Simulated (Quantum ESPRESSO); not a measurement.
# BaLiF3 (Pm-3m): zone-centre phonons, part 2 of 4

Aim: the zone-centre modes of BaLiF3 (Pm-3m).

Quantum ESPRESSO 7.5; DFT LDA, scalar-relativistic, plane waves, PseudoDojo norm-conserving pseudopotentials.

So far, pressure (GPa): step 2 (a probe with smearing) -5.75; step 4 (self-consistent run for the response) -0.0110.

## (5) Linear response at Γ

At q = 0 one unit cell holds all displacements; symmetry groups them into irreducible representations that are solved one by one. The response to a field gives ε∞ and the Born charges, which polar modes need.

ph.in

```
phonons
&inputph
   prefix = 'x'
   outdir = './tmp'
   fildyn = 'g.dyn'
   tr2_ph = 1.0d-18
   epsil = .true.
/
0.000000000000 0.000000000000 0.000000000000
```

Launch:

```console
OMP_NUM_THREADS=1 mpirun -n 4 ph.x -nk 4 -in ph.in > ph.out
```

What it wrote:

```text
[banners, grids, parts of the stress and lines that vanish by symmetry left out]
[banner, memory and clock lines left out]
Program PHONON v.7.5

     ./tmp/x.save/

     IMPORTANT: XC functional enforced from input :
     Exchange-correlation= PW
                           (   1   4   0   0   0   0   0)
     Any further DFT definition will be discarded
     Please, verify this is what you really want

     G-vector sticks info

     Reading collected, re-writing distributed wavefunctions in ./tmp/

     Number and degeneracy of irreps per q-point
       N         xq(1)         xq(2)         xq(3)   N irreps
       1   0.000000000   0.000000000   0.000000000       5
        3   3   3   3   3

     Calculation of q =    0.0000000   0.0000000   0.0000000

     phonons

     bravais-lattice index     =            1
     lattice parameter (alat)  =       7.3557  a.u.
     unit-cell volume          =     397.9858 (a.u.)^3
     number of atoms/cell      =            5
     number of atomic types    =            3
     kinetic-energy cut-off    =      92.0000  Ry
     charge density cut-off    =     368.0000  Ry
     convergence threshold     =      1.0E-18
     beta                      =       0.7000
     number of iterations used =            4
     Exchange-correlation= PW
                           (   1   4   0   0   0   0   0)

     celldm(1)=    7.35567  celldm(2)=    0.00000  celldm(3)=    0.00000
     celldm(4)=    0.00000  celldm(5)=    0.00000  celldm(6)=    0.00000

     crystal axes: (cart. coord. in units of alat)
               a(1) = (  1.0000  0.0000  0.0000 )
               a(2) = (  0.0000  1.0000  0.0000 )
               a(3) = (  0.0000  0.0000  1.0000 )

     reciprocal axes: (cart. coord. in units 2 pi/alat)
               b(1) = (  1.0000  0.0000  0.0000 )
               b(2) = (  0.0000  1.0000  0.0000 )
               b(3) = (  0.0000  0.0000  1.0000 )

     Atoms inside the unit cell:

     Cartesian axes

     site n.  atom      mass           positions (alat units)
        1  Ba    137.3270   tau(    1) = (    0.00000    0.00000    0.00000  )
        2  Li      6.9400   tau(    2) = (    0.50000    0.50000    0.50000  )
        3  F      18.9984   tau(    3) = (    0.00000    0.50000    0.50000  )
        4  F      18.9984   tau(    4) = (    0.50000    0.50000    0.00000  )
        5  F      18.9984   tau(    5) = (    0.50000    0.00000    0.50000  )

     Computing dynamical matrix for
                    q = (   0.0000000   0.0000000   0.0000000 )

     49 Sym.Ops. (with q -> -q+G )

     G cutoff =  504.3513  (  47401 G-vectors)     FFT grid: ( 45, 45, 45)
     number of k points=    35
                       cart. coord. in units 2pi/alat
        k(    1) = (   0.0000000   0.0000000   0.0000000), wk =   0.0039062
        k(    2) = (   0.0000000   0.0000000   0.1250000), wk =   0.0234375
        k(    3) = (   0.0000000   0.0000000   0.2500000), wk =   0.0234375
        [... further k-points left out ...]

     PseudoPot. # 1 for Ba read from file:
     ./pseudo/Ba.upf
     Pseudo is Norm-conserving + core correction, Zval = 10.0

     PseudoPot. # 2 for Li read from file:
     ./pseudo/Li.upf
     Pseudo is Norm-conserving, Zval =  3.0

     PseudoPot. # 3 for F  read from file:
     ./pseudo/F.upf
     Pseudo is Norm-conserving + core correction, Zval =  7.0

     Mode symmetry, O_h (m-3m)  point group:

     Electric field:
     Dielectric constant
     Born effective charges as d Force / d E

     Atomic displacements:
     There are    5 irreducible representations

     Representation     1      3 modes -  To be done

     Representation     2      3 modes -  To be done

     Representation     3      3 modes -  To be done

     Representation     4      3 modes -  To be done

     Representation     5      3 modes -  To be done

     Alpha used in Ewald sum =   2.8000

     Electric Fields Calculation

      iter #   1   av.it.:   6.7
      thresh= 1.000E-02 alpha_mix =  0.700 |ddv_scf|^2 =  4.222E-08

      [... iterations left out ...]
      iter #   8   av.it.:  12.9
      thresh= 2.172E-10 alpha_mix =  0.700 |ddv_scf|^2 =  1.866E-19

     End of electric fields calculation

          Dielectric constant in cartesian axis

          (       2.716870598       0.000000000       0.000000000 )
          (       0.000000000       2.716870598       0.000000000 )
          (       0.000000000       0.000000000       2.716870598 )

          Effective charges (d Force / dE) in cartesian axis without acoustic sum rule applied (asr)

           atom    1  Ba    Mean Z*:        2.77597
      Ex  (        2.77597        0.00000        0.00000 )
      Ey  (        0.00000        2.77597        0.00000 )
      Ez  (        0.00000        0.00000        2.77597 )
           atom    2  Li    Mean Z*:        1.04949
      Ex  (        1.04949        0.00000        0.00000 )
      Ey  (        0.00000        1.04949        0.00000 )
      Ez  (        0.00000        0.00000        1.04949 )
           atom    3  F     Mean Z*:       -1.27527
      Ex  (       -1.02614        0.00000        0.00000 )
      Ey  (        0.00000       -1.39983        0.00000 )
      Ez  (        0.00000        0.00000       -1.39983 )
           atom    4  F     Mean Z*:       -1.27527
      Ex  (       -1.39983        0.00000        0.00000 )
      Ey  (        0.00000       -1.39983        0.00000 )
      Ez  (        0.00000        0.00000       -1.02614 )
           atom    5  F     Mean Z*:       -1.27527
      Ex  (       -1.39983        0.00000        0.00000 )
      Ey  (        0.00000       -1.02614        0.00000 )
      Ez  (        0.00000        0.00000       -1.39983 )

          Effective charges Sum: Mean:       -0.00033
             -0.00033        0.00000        0.00000
              0.00000       -0.00033        0.00000
              0.00000        0.00000       -0.00033

          Effective charges (d Force / dE) in cartesian axis with asr applied:
           atom    1  Ba    Mean Z*:        2.77604
      E*x (        2.77604        0.00000        0.00000 )
      E*y (        0.00000        2.77604        0.00000 )
      E*z (        0.00000        0.00000        2.77604 )
           atom    2  Li    Mean Z*:        1.04956
      E*x (        1.04956        0.00000        0.00000 )
      E*y (        0.00000        1.04956        0.00000 )
      E*z (        0.00000        0.00000        1.04956 )
           atom    3  F     Mean Z*:       -1.27520
      E*x (       -1.02607        0.00000        0.00000 )
      E*y (        0.00000       -1.39976        0.00000 )
      E*z (        0.00000        0.00000       -1.39976 )
           atom    4  F     Mean Z*:       -1.27520
      E*x (       -1.39976        0.00000        0.00000 )
      E*y (        0.00000       -1.39976        0.00000 )
      E*z (        0.00000        0.00000       -1.02607 )
           atom    5  F     Mean Z*:       -1.27520
      E*x (       -1.39976        0.00000        0.00000 )
      E*y (        0.00000       -1.02607        0.00000 )
      E*z (        0.00000        0.00000       -1.39976 )

     Representation #   1 modes #   1   2   3

     Self-consistent Calculation

      iter #   1   av.it.:   7.5
      thresh= 1.000E-02 alpha_mix =  0.700 |ddv_scf|^2 =  7.682E-07

      [... iterations left out ...]
      iter #   8   av.it.:  13.2
      thresh= 3.026E-10 alpha_mix =  0.700 |ddv_scf|^2 =  3.768E-19

     End of self-consistent calculation

     Convergence has been achieved

     Representation #   2 modes #   4   5   6

     Self-consistent Calculation

      iter #   1   av.it.:   4.8
      thresh= 1.000E-02 alpha_mix =  0.700 |ddv_scf|^2 =  6.629E-08

      [... iterations left out ...]
      iter #   8   av.it.:  12.8
      thresh= 3.892E-10 alpha_mix =  0.700 |ddv_scf|^2 =  1.248E-19

     End of self-consistent calculation

     Convergence has been achieved

     Representation #   3 modes #   7   8   9

     Self-consistent Calculation

      iter #   1   av.it.:   6.4
      thresh= 1.000E-02 alpha_mix =  0.700 |ddv_scf|^2 =  2.486E-07

      [... iterations left out ...]
      iter #   8   av.it.:  12.8
      thresh= 1.225E-10 alpha_mix =  0.700 |ddv_scf|^2 =  3.653E-20

     End of self-consistent calculation

     Convergence has been achieved

     Representation #   4 modes #  10  11  12

     Self-consistent Calculation

      iter #   1   av.it.:   7.2
      thresh= 1.000E-02 alpha_mix =  0.700 |ddv_scf|^2 =  7.684E-07

      [... iterations left out ...]
      iter #   8   av.it.:  13.2
      thresh= 1.917E-10 alpha_mix =  0.700 |ddv_scf|^2 =  1.582E-19

     End of self-consistent calculation

     Convergence has been achieved

     Representation #   5 modes #  13  14  15

     Self-consistent Calculation

      iter #   1   av.it.:   7.2
      thresh= 1.000E-02 alpha_mix =  0.700 |ddv_scf|^2 =  3.792E-07

      [... iterations left out ...]
      iter #   7   av.it.:  13.0
      thresh= 1.335E-10 alpha_mix =  0.700 |ddv_scf|^2 =  8.409E-20

     End of self-consistent calculation

     Convergence has been achieved

     Number of q in the star =    1
     List of q in the star:
          1   0.000000000   0.000000000   0.000000000

          Dielectric constant in cartesian axis

          (       2.716870598       0.000000000       0.000000000 )
          (       0.000000000       2.716870598       0.000000000 )
          (       0.000000000       0.000000000       2.716870598 )

          Effective charges (d Force / dE) in cartesian axis without acoustic sum rule applied (asr)

           atom    1  Ba    Mean Z*:        2.77597
      Ex  (        2.77597        0.00000        0.00000 )
      Ey  (        0.00000        2.77597        0.00000 )
      Ez  (        0.00000        0.00000        2.77597 )
           atom    2  Li    Mean Z*:        1.04949
      Ex  (        1.04949        0.00000        0.00000 )
      Ey  (        0.00000        1.04949        0.00000 )
      Ez  (        0.00000        0.00000        1.04949 )
           atom    3  F     Mean Z*:       -1.27527
      Ex  (       -1.02614        0.00000        0.00000 )
      Ey  (        0.00000       -1.39983        0.00000 )
      Ez  (        0.00000        0.00000       -1.39983 )
           atom    4  F     Mean Z*:       -1.27527
      Ex  (       -1.39983        0.00000        0.00000 )
      Ey  (        0.00000       -1.39983        0.00000 )
      Ez  (        0.00000        0.00000       -1.02614 )
           atom    5  F     Mean Z*:       -1.27527
      Ex  (       -1.39983        0.00000        0.00000 )
      Ey  (        0.00000       -1.02614        0.00000 )
      Ez  (        0.00000        0.00000       -1.39983 )

          Effective charges Sum: Mean:       -0.00033
             -0.00033        0.00000        0.00000
              0.00000       -0.00033        0.00000
              0.00000        0.00000       -0.00033

          Effective charges (d Force / dE) in cartesian axis with asr applied:
           atom    1  Ba    Mean Z*:        2.77604
      E*x (        2.77604        0.00000        0.00000 )
      E*y (        0.00000        2.77604        0.00000 )
      E*z (        0.00000        0.00000        2.77604 )
           atom    2  Li    Mean Z*:        1.04956
      E*x (        1.04956        0.00000        0.00000 )
      E*y (        0.00000        1.04956        0.00000 )
      E*z (        0.00000        0.00000        1.04956 )
           atom    3  F     Mean Z*:       -1.27520
      E*x (       -1.02607        0.00000        0.00000 )
      E*y (        0.00000       -1.39976        0.00000 )
      E*z (        0.00000        0.00000       -1.39976 )
           atom    4  F     Mean Z*:       -1.27520
      E*x (       -1.39976        0.00000        0.00000 )
      E*y (        0.00000       -1.39976        0.00000 )
      E*z (        0.00000        0.00000       -1.02607 )
           atom    5  F     Mean Z*:       -1.27520
      E*x (       -1.39976        0.00000        0.00000 )
      E*y (        0.00000       -1.02607        0.00000 )
      E*z (        0.00000        0.00000       -1.39976 )

     Diagonalizing the dynamical matrix

     q = (    0.000000000   0.000000000   0.000000000 )

 **************************************************************************
     freq (    1) =       0.033878 [THz] =       1.130033 [cm-1]
     freq (    2) =       0.033878 [THz] =       1.130033 [cm-1]
     freq (    3) =       0.033878 [THz] =       1.130033 [cm-1]
     freq (    4) =       4.562746 [THz] =     152.196819 [cm-1]
     freq (    5) =       4.562746 [THz] =     152.196819 [cm-1]
     freq (    6) =       4.562746 [THz] =     152.196819 [cm-1]
     freq (    7) =       6.109650 [THz] =     203.795976 [cm-1]
     freq (    8) =       6.109650 [THz] =     203.795976 [cm-1]
     freq (    9) =       6.109650 [THz] =     203.795976 [cm-1]
     freq (   10) =       9.841316 [THz] =     328.270975 [cm-1]
     freq (   11) =       9.841316 [THz] =     328.270975 [cm-1]
     freq (   12) =       9.841316 [THz] =     328.270975 [cm-1]
     freq (   13) =      12.137441 [THz] =     404.861451 [cm-1]
     freq (   14) =      12.137441 [THz] =     404.861451 [cm-1]
     freq (   15) =      12.137441 [THz] =     404.861451 [cm-1]
 **************************************************************************

     Mode symmetry, O_h (m-3m)  point group:

     freq (   1-   3) =          1.1  [cm-1]   --> T_1u G_15  G_4- I
     freq (   4-   6) =        152.2  [cm-1]   --> T_1u G_15  G_4- I
     freq (   7-   9) =        203.8  [cm-1]   --> T_2u G_25  G_5-
     freq (  10-  12) =        328.3  [cm-1]   --> T_1u G_15  G_4- I
     freq (  13-  15) =        404.9  [cm-1]   --> T_1u G_15  G_4- I
```

Run time: 11 min. Hardware: 4 MPI ranks of Intel Xeon Platinum 8488C (Sapphire Rapids), shared host.

Numbers from this step:

- miss of the charge sum rule: 3.40e-4 e
- largest acoustic frequency at the zone centre before the sum rule: 1.13 cm⁻¹
- highest optical zone-centre mode (no LO-TO term): 404.9 cm⁻¹
- lowest optical zone-centre mode: 152.2 cm⁻¹
- mean high-frequency dielectric constant: 2.717
- largest Born charge in size (third of the trace): 2.776 e

Born charge (rows field, columns displacement), before the sum rule (e), principal values of the symmetric part by kind of site:

```
atom  atoms with these values    low  middle   high   mean
 Ba1                        1   2.78    2.78   2.78   2.78
 Li2                        1   1.05    1.05   1.05   1.05
  F3                        3  -1.40   -1.40  -1.03  -1.28
```

In full for Li2:

```
1.05 0.00 0.00
0.00 1.05 0.00
0.00 0.00 1.05
```

High-frequency dielectric tensor:

```
2.72 0.00 0.00
0.00 2.72 0.00
0.00 0.00 2.72
```

The acoustic modes at Γ come out as far as 1.1 cm⁻¹ from zero, where they should vanish, a small numerical error; the Born charges miss their sum rule by 3.4e-4 e, which is good.

## (6) Zone-centre analysis

A rigid shift of the crystal must cost nothing, but grids and finite bases break this; the acoustic sum rule is imposed before the matrix is diagonalised again. With Born charges the intensities follow, and the static dielectric tensor.

dynmat.in

```
&input
   fildyn = 'g.dyn'
   asr = 'simple'
   fileig = 'dynmat.eig'
   lperm = .true.
/
```

Launch:

```console
dynmat.x -in dynmat.in > dynmat.out
```

What it wrote:

```text
[banner, memory and clock lines left out]
Program DYNMAT v.7.5

     Reading Dynamical Matrix from file g.dyn
     ...Force constants read
     ...epsilon and Z* read
     A direction for q was not specified:TO-LO splitting will be absent

     Polarizability (A^3 units)
     multiply by 0.636015 for Clausius-Mossotti correction
         8.057470    0.000000    0.000000
         0.000000    8.057470    0.000000
         0.000000    0.000000    8.057470

     IR activities are in (D/A)^2/amu units

# mode   [cm-1]    [THz]      IR
    1      0.00    0.0000    0.0000
    2      0.00    0.0000    0.0000
    3      0.00    0.0000    0.0000
    4    152.20    4.5628    5.1996
    5    152.20    4.5628    5.1996
    6    152.20    4.5628    5.1996
    7    203.80    6.1099    0.0000
    8    203.80    6.1099    0.0000
    9    203.80    6.1099    0.0000
   10    328.27    9.8413    0.8122
   11    328.27    9.8413    0.8122
   12    328.27    9.8413    0.8122
   13    404.82   12.1361    4.9822
   14    404.82   12.1361    4.9822
   15    404.82   12.1361    4.9822

Electronic dielectric permittivity tensor (relative, adimensional)
         2.716871    0.000000    0.000000
         0.000000    2.716871    0.000000
         0.000000    0.000000    2.716871

 ... with zone-center polar mode contributions
        12.206699   -0.000000   -0.000000
        -0.000000   12.206699   -0.000000
        -0.000000   -0.000000   12.206699

[end of the log left out, with the tail of the file of modes that dynmat.x writes under the same name]
```

Elapsed: 0.78 s, on 1 thread.

This step gave:

```yaml
highest_optical_zone_centre_mode_no_lo_to_term: 404.8 cm⁻¹
mean_static_dielectric_constant: 12.21
```

Unit eigenvectors of the mass-weighted matrix after the sum rule; no LO-TO term. Modes at Γ, with each element's share of the kinetic energy:

```
mode  frequency (cm⁻¹)  symmetry  Ba %  Li %  F %
   1               0.0  acoustic    68     3   28
   2               0.0  acoustic    68     3   28
   3               0.0  acoustic    68     3   28
   4             152.2       T1u    31     3   66
   5             152.2       T1u    31     3   66
   6             152.2       T1u    31     3   66
   7             203.8       T2u     0     0  100
   8             203.8       T2u     0     0  100
   9             203.8       T2u     0     0  100
  10             328.3       T1u     0     5   95
  11             328.3       T1u     0     5   95
  12             328.3       T1u     0     5   95
  13             404.8       T1u     0    89   11
  14             404.8       T1u     0    89   11
  15             404.8       T1u     0    89   11
```

Displacements in mode 5 (152.2 cm⁻¹), the largest set to 1:
```
Ba1 -0.04  0.00  0.44
Li2  0.05  0.00 -0.59
F3   0.09  0.00 -0.97
F4   0.09  0.00 -1.00
F5   0.09  0.00 -0.97
```

Displacements in mode 11 (328.3 cm⁻¹), the largest set to 1:
```
Ba1  0.00  0.00  0.00
Li2  0.06  0.08  0.48
F3   0.12 -0.10 -0.57
F4  -0.07 -0.10  1.00
F5  -0.07  0.17 -0.57
```

Degenerate modes summed, no LO-TO term. Lines of the infrared spectrum (strongest = 100):

```
position (cm⁻¹)  lines merged  label  IR intensity, relative
            152             3    T1u                     100
            204             3    T2u                     0.0
            328             3    T1u                      16
            405             3    T1u                      96
```

Static dielectric tensor (ions relaxed, fixed cell):

```
12.21  0.00  0.00
 0.00 12.21  0.00
 0.00  0.00 12.21
```

The rule moves no optical mode by more than 0.1 cm⁻¹.

## (7) The LO-TO splitting (1 0 0)

A longitudinal polar mode sets up a macroscopic field that stiffens it; the term hangs on the direction from which q goes to zero.

dynmat.in

```
&input
   fildyn = 'g.dyn'
   asr = 'simple'
   fileig = 'dynmat.eig'
   q(1) = 1.0
   q(2) = 0.0
   q(3) = 0.0
/
```

Launch:

```console
dynmat.x -in dynmat.in > dynmat.out
```

What it wrote:

```text
[banner, memory and clock lines left out]
Program DYNMAT v.7.5

     Reading Dynamical Matrix from file g.dyn
     ...Force constants read
     ...epsilon and Z* read

     Polarizability (A^3 units)
     multiply by 0.636015 for Clausius-Mossotti correction
         8.057470    0.000000    0.000000
         0.000000    8.057470    0.000000
         0.000000    0.000000    8.057470

     IR activities are in (D/A)^2/amu units

# mode   [cm-1]    [THz]      IR
    1      0.00    0.0000    0.0000
    2      0.00    0.0000    0.0000
    3      0.00    0.0000    0.0000
    4    152.20    4.5628    5.1996
    5    152.20    4.5628    5.1996
    6    203.80    6.1099    0.0000
    7    203.80    6.1099    0.0000
    8    203.80    6.1099    0.0000
    9    245.42    7.3574    1.2248
   10    328.27    9.8413    0.8122
   11    328.27    9.8413    0.8122
   12    338.48   10.1474    0.2795
   13    404.82   12.1361    4.9822
   14    404.82   12.1361    4.9822
   15    516.08   15.4718    9.4897

[end of the log left out, with the tail of the file of modes that dynmat.x writes under the same name]
```

Elapsed: 0.77 s, on 1 thread.

Read from the output:

| Item | Value |
| --- | --- |
| highest mode moved by the LO-TO term | 516.1 cm⁻¹ |

Zone-centre frequencies as printed; negative means imaginary. Modes:

```
mode  frequency (cm⁻¹)
   1                 0
   2                 0
   3                 0
   4             152.2
   5             152.2
   6             203.8
   7             203.8
   8             203.8
   9             245.4
  10             328.3
  11             328.3
  12             338.5
  13             404.8
  14             404.8
  15             516.1
```

The field moves 3 modes; the highest of them now lies at 516 cm⁻¹, where the highest that moved away lay at 405.

[end of part 2 of 4]

[Host names and launcher messages were left out of these logs when they were recorded.]

[Logs are printed without paths, hosts, clocks, repeated set-up lines and the standing remarks that a program may print on its own settings, such as how far it seeks lower states.]

[Hosts, paths, dates, database ids (printed as entryN), source tags and the programs' standing remarks are cut or masked in the printed files.]
